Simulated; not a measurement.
# Screened interactions in RuCl2 (1T sheet)

Wanted: the parameters of a Hubbard-Kanamori model for RuCl2 (1T sheet).

Calculated with an electronic-structure code; non-magnetic LDA, then constrained RPA, plane waves, PAW.

**1. Starting point**

The cell holds 3 atoms: 1 Ru and 2 Cl. Its edges and angles: a = 3.515 Å, b = 3.515 Å, c = 30.112 Å, α = 90.0°, β = 90.0°, γ = 120.0°. Vacuum lies along c.

The structure was relaxed with LDA. The structure was generated from a model, not taken from a measurement. The runs that relaxed it are not among those shown. The program's search for lower electronic states was switched off, so nothing shows that the state found is the lowest. The default PAW set here is soft_2. Its files were made with PBE. The Coulomb interaction is cut off across the vacuum.

**2. LDA bands and orbital weights**

This step: DFT, LDA, plane waves, PAW.

input.yaml reads:

```yaml
crystal:
  lattice:
    - [0.0, 2.48539647, 2.48539647]
    - [2.48539647, -2.48539647, 0.0]
    - [17.38503569, 17.38503569, -17.38503569]
  atoms:
    - { symbol: Ru, position: [0.0, 0.0, 0.3180797022] }
    - { symbol: Cl, position: [0.3333333333, 0.6666666667, 0.3575110389] }
    - { symbol: Cl, position: [0.6666666667, 0.3333333333, 0.2786483655] }
  periodic: [true, true, false]
kpoints:
  mp_grid: { grid: [12, 12, 1] }
  band_path:
    path:
      - [0.0, 0.0, 0.0]
      - [0.5, 0.0, 0.0]
      - [0.33333333, 0.33333333, 0.0]
      - [0.0, 0.0, 0.0]
    npoints: 10
hamiltonian:
  xc: lda
scf:
  occupations: { method: gaussian, width: 0.08 }
  n_extra_bands: 19
  max_iter: 150
  lower_state_search: "off"
output:
  eigenvalues: true
  forces: true
  stress: true
  fatbands: true
  write_density: true
  write_potential: true
  elf: true
  volumetric_format: npy
```

Launch:

```console
dft run input.yaml --threads 4 --pin off --max-ram 14745MiB --backend cpu --events-out ev --progress --plain --runs-dir out
```

Numbers of over 12 decimals in the logs are rounded to 6 here.

Output:

```text
scf.n_extra_bands = 19 over 15 filled bands (N_el = 30.0): the run solves 34 bands
Engine: dft, aarch64-unknown-linux-gnu
Pseudopotentials: kind: paw
Pseudopotential: Ru, paw, valence charge 16, recommended cutoff 420 eV (normal), Ru.paw
Pseudopotential: Cl, paw, valence charge 7, recommended cutoff 420 eV (normal), Cl.paw
Functional definition: SPW92
  exchange = slater_x
  correlation = pw_c
Crystal: 3 atoms, lattice volume = 322.172 Å³
Basis set: ecut = 420 eV, 6239 PW (Γ)
Bands: 34, of which v1, the nominal top of the filled ones, is band 15 counted from 1 (14 counted from 0)
Symmetry: 12 space group operations
Space group: P-3m1 (ITA 164), of the structure as read, at distance tolerance 6.9e-5 Å
k-points: 19 of 144
Non-local potential: Ru, projectors of the file, l = 0: 3, l = 1: 2, l = 2: 2, l = 3: 1
Non-local potential: Cl, projectors of the file, l = 0: 2, l = 1: 2, l = 2: 2
PAW form: soft (Blöchl's): semilocal exchange-correlation on the pseudo side does not see the compensation charge
PAW frozen core: Ru, regenerated for the run's functional, and the local potential with it (the file was generated under x = pbe(κ = 0.804, μ = 0.219515), c = pbe(β = 0.066725))
PAW frozen core: Cl, regenerated for the run's functional, and the local potential with it (the file was generated under x = pbe(κ = 0.804, μ = 0.219515), c = pbe(β = 0.066725))
PAW one-centre angular grid: Ru, 590 points (default); XC on 64 Gauss nodes
PAW one-centre angular grid: Cl, 110 points (default); XC on 64 Gauss nodes
Initial density: superposition of atomic densities (neutral atoms: chi_scale 0, normalization atom), corrected by the library's trained network
Initial wavefunctions: pseudopotential atomic-orbital guess
Functional: x = slater, c = lda
SCF iter   1: F=—  HF=-7847.272282 eV  |F-HF|=—  |Δ(HF+E_count)|=         —  Δρ=4.26e-3  dr2=3.44e-2  ethr=1.77e-3  ⟨swp⟩=10.6  Hψ=4907  notcnv=0  defer=154
preconditioner: auto → none  [insulator: Δε(μ)=1.145 eV  Ē_g=14.324 eV  σ=0.080 eV  W_gap=1.00  n_scr=16 (ndim 8)  ℏωp=9.7 eV  f_vac=0.803  D(μ)=0.00/eV (n_scr^D=0)  ε∞_Penn≈1.5]
SCF iter   2: F=—  HF=-7847.263240 eV  |F-HF|=—  |Δ(HF+E_count)|=   9.04e-3  Δρ=1.72e-3  dr2=3.55e-3  ethr=1.15e-4  ⟨swp⟩=3.4  Hψ=1267  notcnv=0  defer=189
SCF iter   3: F=—  HF=-7847.263330 eV  |F-HF|=—  |Δ(HF+E_count)|=   8.92e-5  Δρ=6.47e-4  dr2=9.81e-4  ethr=1.18e-5  ⟨swp⟩=3.3  Hψ=781  notcnv=0  defer=189
SCF iter   4: F=—  HF=-7847.263549 eV  |F-HF|=—  |Δ(HF+E_count)|=   2.20e-4  Δρ=4.43e-4  dr2=1.17e-3  ethr=3.27e-6  ⟨swp⟩=2.8  Hψ=722  notcnv=0  defer=189
SCF iter   5: F=—  HF=-7847.263351 eV  |F-HF|=—  |Δ(HF+E_count)|=   1.98e-4  Δρ=7.43e-5  dr2=9.08e-6  ethr=3.27e-6  ⟨swp⟩=3.1  Hψ=657  notcnv=0  defer=189
SCF iter   6: F=—  HF=-7847.263471 eV  |F-HF|=—  |Δ(HF+E_count)|=   1.20e-4  Δρ=1.82e-5  dr2=4.91e-7  ethr=3.03e-8  ⟨swp⟩=3.5  Hψ=1058  notcnv=0  defer=247
SCF iter   7: F=-7847.263472 eV  HF=-7847.263472 eV  |F-HF|=2.58e-8  |Δ(HF+E_count)|=   1.16e-6  Δρ=4.07e-6  dr2=2.74e-8  ethr=3.33e-10  ⟨swp⟩=33.1  Hψ=8454  notcnv=0
SCF 1 converged in 7 iterations: F = -7847.263472 eV  dr2 = 2.74e-8
  greatest PAW one-centre occupation: 1.000 electrons in one spin orbital (limit 2), on the Ru atom at site 0 (counted from 0), in its partial waves of l = 0
NSCF: frozen V_eff on 31 k-points
WARN: The output density's exchange-correlation potential varies sharply where the density is thin. Do not read a vacuum level from v_tot or v_xc, or from such a field of the output density. On a cell that repeats whose density bears no net charge and no dipole along the vacuum's axis use v_es (v_loc + v_h of the components); under efield.dipole_correction with no amplitude use v_es + v_field, which holds any externa [...]
SCF converged after 7 iterations
Free energy (F): -7847.263472 eV
Harris-Foulkes:  -7847.263472 eV  (|F-HF|=2.58e-8)
Internal energy: -7847.263472 eV  (E = F + TS)
E sigma→0 (E₀):  -7847.263472 eV
Fermi energy:    -4.440841 eV
--- Per-component energies (eV) ---
  E_band       = -685.343662
  E_kinetic    = 841.825424
  E_local      = -51281.316687  (includes V_loc(G=0)·N_el)
  E_nonlocal   = 413.254078
  E_hartree    = 25022.895541
  E_xc         = -400.767020
  E_vxc        = -481.087737  (∫ρ·V_xc dr)
  E_paw        = -4593.760711  (= ΣΔE_a)
  E_vpaw       = -223.806926  (= ΣTr[D̂ρ^β])
  E_aug_tail   = -0.000042  (compensation charges beyond the density's cutoff)
  E_ewald      = 22149.653277
  E_core_change = 0.952668  (= ΣΔE_core)
  E_smearing   = -0.000000  (= −TS)
  E_closure    = 0.000000  (closes the sum)
  Σ components = -7847.263472   (vs F -7847.263472, Δ=0.00e0)
--- Forces (eV/Å), atoms counted from 1 ---
  atom   1  Ru    -0.00000000     0.00000000     0.00000000
  atom   2  Cl    -0.00224474    -0.00224474     0.00224474
  atom   3  Cl     0.00224474     0.00224474    -0.00224474
  max |Σ_I F_I| component: 4.77e-18 eV/Å
--- 2D stress c σ (N/m, compression-positive) ---
       -0.006890       0.003445      -0.003445
        0.003445      -0.006890      -0.003445
       -0.003445      -0.003445      -0.006890
  P = ½ c Tr σ = -0.0103 N/m
--- Band table (eV; the first three rows and the last of 19) ---
  k-point 0: bands = [... 11 lower, -8.5964, -6.5424, -6.5424, -5.1432, -3.0114, -3.0114, -1.2157 (-1.2157°), -0.4740 (-0.4755°), ... 15 higher]
  k-point 1: bands = [... 11 lower, -8.7385, -6.4339, -6.3516, -5.1041, -3.2832, -3.0872, -1.0158 (-1.0159°), -0.3380 (-0.3399°), ... 15 higher]
  k-point 2: bands = [... 11 lower, -8.5477, -6.3130, -5.9665, -5.0373, -3.7205, -3.2420, -0.5065 (-0.5066°), -0.0211 (-0.0228°), ... 15 higher]
  k-point 18: bands = [... 11 lower, -9.8587, -6.0887, -5.3004, -5.3004, -3.4650, -3.4650, 2.3886, 2.7202, ... 15 higher]
  ° read free of the cell's end (the report's vacuum.weakly_bound_levels)
  °? not known for the slab's own: over its row's bound_up_to_ev there, or no deeper under its free states than its continued_xc_part_ev in size
```

Run time: 8.7 s. Hardware: 4 threads of Arm Neoverse V1, shared host; peak memory 0.66 GiB; 33 s of CPU time.

This step gave:

```yaml
filled_bands: 15
gap: 1.175 eV
valence_top_at: k = (0.200, 0.000, 0.000)
conduction_bottom_at: k = (0.000, 0.250, 0.000)
least_direct_gap: 1.196 eV
```

The gap is indirect, with the least direct gap 0.02 eV higher.

Electronic bands along the path, in eV, zero at the Fermi level:

```tsv
point	band 12	band 13	band 14	band 15	band 16	band 17	band 18	band 19
Γ	-4.16	-2.10	-2.10	-0.70	1.43	1.43	3.23	3.97
halfway	-4.11	-1.84	-1.21	-0.61	0.59	1.12	4.49	4.86
M	-4.89	-1.94	-1.14	-1.00	1.40	1.50	4.91	5.12
halfway	-5.01	-1.66	-1.06	-0.96	1.03	1.33	5.74	5.84
K	-5.42	-1.65	-0.86	-0.86	0.98	0.98	6.83	7.16
halfway	-4.16	-1.52	-1.24	-0.72	0.75	0.81	5.00	5.09
Γ	-4.16	-2.10	-2.10	-0.70	1.43	1.43	3.23	3.97
```

Of the projections kept (Ru 4d, Cl 3p), the largest for each band there; the rest of the weight can lie on other orbitals:

```tsv
point	band 12	band 13	band 14	band 15	band 16	band 17	band 18	band 19
Γ	Cl 3p 0.99	Ru 4d 0.98	Ru 4d 0.98	Ru 4d 0.74	Ru 4d 0.55	Ru 4d 0.55	Cl 3p 0.04	-
M	Cl 3p 0.99	Ru 4d 0.82	Ru 4d 0.99	Ru 4d 0.91	Ru 4d 0.59	Ru 4d 0.65	-	Cl 3p 0.09
K	Cl 3p 0.98	Ru 4d 0.97	Ru 4d 0.83	Ru 4d 0.83	Ru 4d 0.63	Ru 4d 0.63	Cl 3p 0.10	-
Γ	Cl 3p 0.99	Ru 4d 0.98	Ru 4d 0.98	Ru 4d 0.74	Ru 4d 0.55	Ru 4d 0.55	Cl 3p 0.04	-
```

ELF in the ca plane at fractional y = 0.000, with atoms of Ru within 0.2 Å of it. It is the smooth field of the valence electrons, not physical close to the nuclei.

Ten even steps from '0' (0.00) to '9' (0.71), each cell a mean:
```
00000000000000000001358879742000000000000000
00000000000000000012224785222100000000000000
00000000000000000135653332465421000000000000
00000000000000002478985214799752100000000000
00000000000000002579996214899863100000000000
00000000000000001357874223687641000000000000
00000000000000000023432563233210000000000000
00000000000000000001236897431000000000000000
00000000000000000001479649852000000000000000
```
Columns run along c (16.0 Å, from fractional 0.03 to 0.56 of the cell), rows up along a (3.5 Å). Atoms in or near the plane, at fractional coordinates: Ru at (0.32, 0.00).

Electrostatic potential energy in the ca plane at fractional y = 0.000, with atoms of Ru within 0.2 Å of it. With pseudopotentials it is smooth inside the atoms' cores, unlike the true potential.

Values in eV, 5 rows by 16 columns, each cell a mean:
```
  0   0   0   0   0   0   0  -6 -43 -28  -2   0   0   0   0   0
  0   0   0   0   0   0  -1  -5 -10  -8  -3   0   0   0   0   0
  0   0   0   0   0   0  -1  -7  -4  -6  -5   0   0   0   0   0
  0   0   0   0   0   0  -1  -4 -19 -12  -2   0   0   0   0   0
  0   0   0   0   0   0   0  -7 -47 -32  -2   0   0   0   0   0
```
Columns run along c (16.0 Å, from fractional 0.03 to 0.56 of the cell; values clipped at the 3rd and 97th percentile), rows up along a (3.5 Å). Atoms in or near the plane, at fractional coordinates: Ru at (0.32, 0.00).

**3. Constrained RPA: Ru eg, bands c1 to c2, 6×6×1 mesh, medium accuracy**

Constrained RPA screens the interaction with every transition except those inside the target bands, which a later many-body model would treat itself.

This step: constrained RPA on LDA, plane waves, PAW.

input.yaml, the sections that differ from step 2:

```yaml
kpoints:
  mp_grid: { grid: [12, 12, 1] }
output:
  crpa:
    kmesh: [6, 6, 1]
    target_bands: [c1, c2]
    projections: [{ species: Ru, l: d, shell: 4, orbitals: [dz2, dx2-y2] }]
  local_orbitals:
    kmesh: [12, 12, 1]
    orbitals: [{ species: Ru, l: d, shell: 4, orbitals: [dz2, dx2-y2] }]
    window: { bands: [c1, c2] }
    seedname: lo
# crystal, hamiltonian, scf: as in step 2
```

Output:

```text
[...]
Crystal: 3 atoms, lattice volume = 322.172 Å³
Basis set: ecut = 420 eV, 6239 PW (Γ)
Bands: 34, of which v1, the nominal top of the filled ones, is band 15 counted from 1 (14 counted from 0)
Symmetry: 12 space group operations
[...]
k-points: 19 of 144
[...]
SCF iter   1: F=—  HF=-7847.272398 eV  |F-HF|=—  |Δ(HF+E_count)|=         —  Δρ=4.26e-3  dr2=3.44e-2  ethr=1.77e-3  ⟨swp⟩=10.6  Hψ=4907  notcnv=0  defer=154
[...]
SCF iter   7: F=-7847.263472 eV  HF=-7847.263472 eV  |F-HF|=2.70e-8  |Δ(HF+E_count)|=   1.16e-6  Δρ=3.99e-6  dr2=2.58e-8  ethr=3.33e-10  ⟨swp⟩=21.7  Hψ=5773  notcnv=0
SCF 1 converged in 7 iterations: F = -7847.263472 eV  dr2 = 2.58e-8
[...]
NSCF: frozen V_eff on 22 k-points
[...]
cRPA screening: q 1/36
cRPA screening: q 2/36
cRPA screening: q 8/36 (q-point 3)
cRPA screening: q 14/36 (q-point 4)
cRPA screening: q 17/36 (q-point 8)
cRPA screening: q 23/36 (q-point 9)
cRPA screening: q 35/36 (q-point 15)
SCF converged after 7 iterations
Free energy (F): -7847.263472 eV
[...]
Internal energy: -7847.263472 eV  (E = F + TS)
E sigma→0 (E₀):  -7847.263472 eV
Fermi energy:    -4.440842 eV
[...]
--- Band table (eV; the first three rows and the last of 19) ---
  k-point 0: bands = [... 11 lower, -8.5964, -6.5424, -6.5424, -5.1432, -3.0114, -3.0114, -1.2157 (-1.2157°), -0.4740 (-0.4755°), ... 15 higher]
  k-point 1: bands = [... 11 lower, -8.7385, -6.4339, -6.3516, -5.1041, -3.2832, -3.0872, -1.0158 (-1.0159°), -0.3380 (-0.3399°), ... 15 higher]
  k-point 2: bands = [... 11 lower, -8.5477, -6.3130, -5.9665, -5.0373, -3.7205, -3.2420, -0.5065 (-0.5066°), -0.0211 (-0.0228°), ... 15 higher]
  k-point 18: bands = [... 11 lower, -9.8587, -6.0887, -5.3004, -5.3004, -3.4650, -3.4650, 2.3886, 2.7202, ... 15 higher]
  ° read free of the cell's end (the report's vacuum.weakly_bound_levels)
[...]
--- cRPA (band scheme, projected local orbitals): target bands 16..17 (1-based), 2 Wannier function(s), 6×6×1 mesh, 34 bands' worth read of 39 solved, ecut_chi 136.0 eV, v(q+G=0) probe_charge, pair densities all_electron ---
  χ-basis size per q: N_G = 1150..1180
  window electrons = 0.0000, filled by tetrahedron_uncorrected; constrained ε̄⁻¹(q = 0, 0) head = 0.587035; min gauge Gram eig = 0.4820
  Kanamori averages over each shell's own Wannier functions (sites counted from 0, functions from 1):
    Site 0, 4D, 2 of 5 d orbitals (Wannier functions 1, 2; wannier90's mr 1, 4):
      screened: U = 2.4255 eV, U' = 1.8952 eV, J = 0.2651 eV
      screened, to within: U = 9.1e-3 eV, U' = 9.1e-3 eV, J = 4.0e-4 eV
      bare: V = 10.0552 eV, V' = 9.1589 eV, J = 0.4482 eV
  Hermiticity witness max|P − P†| over intra, direct and exchange elements: 5.33e-15 eV (screened), 6.76e-18 eV (bare)
  Reality witness max|Im| over intra, direct and exchange elements: 6.80e-17 eV (screened), 3.38e-18 eV (bare)
```

The job ended after 72 s (4 threads; peak memory 1.7 GiB).

Numbers from this step:

```yaml
u: 2.426 eV
u_prime_inter_orbital: 1.895 eV
j: 0.2651 eV
bare_v: 10.06 eV
bare_j: 0.4482 eV
stated_bound_on_u: 0.009005 eV
u_over_bare_v: 0.2412
electrons_in_the_window: 0
head_of_the_constrained_inverse_dielectric_matrix: 0.5870
least_eigenvalue_of_the_projection_s_overlap: 0.4820
target_functions: 2
bands_in_the_sums: 34
r_m_s_miss_of_the_model_bands: 3.03e-4 eV
width_of_the_target_bands: 0.9075 eV
weight_of_the_projected_orbitals_in_the_window: 0.6020
```

On the Ru eg shell, screening brings the on-site interaction from 10.1 eV down to U = 2.43 eV.

Kanamori averages over each shell's functions. Crpa shells, by row:

```tsv
site	element	shell	orbitals	U (eV)	U' (eV)	J (eV)	bare V (eV)	bare V' (eV)	bare J (eV)	bound on U (eV)
1	Ru	4D	2	2.425	1.895	0.2651	10.06	9.159	0.4482	0.009005
```

Density-density elements U_iijj, eV. U matrix, by row:

```tsv
orbital	Ru1 dz2	Ru1 dx2-y2
Ru1 dz2	2.426	1.895
Ru1 dx2-y2	1.895	2.426
```

Exchange elements U_ijji, eV. J matrix, by row:

```tsv
orbital	Ru1 dz2	Ru1 dx2-y2
Ru1 dz2	-	0.265
Ru1 dx2-y2	0.265	-
```

Projected local orbitals of the target window. Electronic bands along the path, in eV, zero at the Fermi level; # counts the bands kept:

```tsv
point	#1	#2
Γ	1.43	1.43
halfway	0.59	1.12
M	1.40	1.50
halfway	1.03	1.33
K	0.98	0.98
halfway	0.75	0.81
Γ	1.43	1.43
```

The same for Kohn-Sham, solved directly:

```tsv
point	#1	#2
Γ	1.43	1.43
M	1.40	1.50
K	0.98	0.98
Γ	1.43	1.43
```

The first set of electronic bands as a text plot (rows in eV):

```
    1.5 |                   ****
    1.4 |*                      **                              *
    1.4 | **              ****    *                          ***
    1.4 |                 **  *
    1.3 | ****          **     *   *
    1.3 |                                                    ***
    1.3 |                           *                      **
    1.2 |     **      ****      **           *****
    1.2 |                            *
    1.1 |       **  **            *
    1.1 |         **                  **   **            **
    1.1 |   **
    1.0 |                          *    *         **
    1.0 |                                **                **
    0.9 |             **            *
    0.9 |                            ****
    0.9 |                                  **         ***
    0.8 |
    0.8 |     **                             **     **
    0.8 |                                      ***  **   **
    0.7 |           **                            **
    0.7 |                                             ***
    0.6 |
    0.6 |       ****
         Γ                   M           K                      Γ
```

Onsite levels, by row:

```tsv
orbital	level less Fermi level (eV)
Ru1 dz2	1.045
Ru1 dx2-y2	1.045
```

Largest distinct elements between sites. Hoppings, by row:

```tsv
from	to	cell	distance (Å)	t (eV)
Ru1 dx2-y2	Ru1 dx2-y2	0 -2 0	7.03	0.1286
Ru1 dz2	Ru1 dz2	-2 0 0	7.03	0.0975
Ru1 dz2	Ru1 dx2-y2	-2 -2 0	7.03	-0.0539
Ru1 dx2-y2	Ru1 dx2-y2	-2 -2 0	7.03	0.0353
Ru1 dx2-y2	Ru1 dx2-y2	0 1 0	3.515	-0.031
Ru1 dz2	Ru1 dz2	-1 0 0	3.515	-0.027
Ru1 dx2-y2	Ru1 dx2-y2	1 1 0	3.515	-0.0189
Ru1 dz2	Ru1 dz2	2 1 0	6.088	0.0175
Ru1 dz2	Ru1 dz2	0 -1 0	3.515	-0.0149
Ru1 dx2-y2	Ru1 dx2-y2	1 -1 0	6.088	0.0149
Ru1 dx2-y2	Ru1 dx2-y2	0 -3 0	10.54	0.0099
Ru1 dz2	Ru1 dz2	-1 -2 0	6.088	0.0096
```

[end of part 1 of 3]

[Paths, hosts, dates, memory and timing lines, banners, echoed tables and standing remarks are left out of the program output.]

[Logs are printed without paths, hosts, clocks, repeated set-up lines and the standing remarks that a program may print on its own settings, such as how far it seeks lower states.]

[Runs of the session that timed out or met a known fault of the program may be left out.]

[Hosts, paths, dates, database ids (printed as entryN), source tags and the programs' standing remarks are cut or masked in the printed files.]
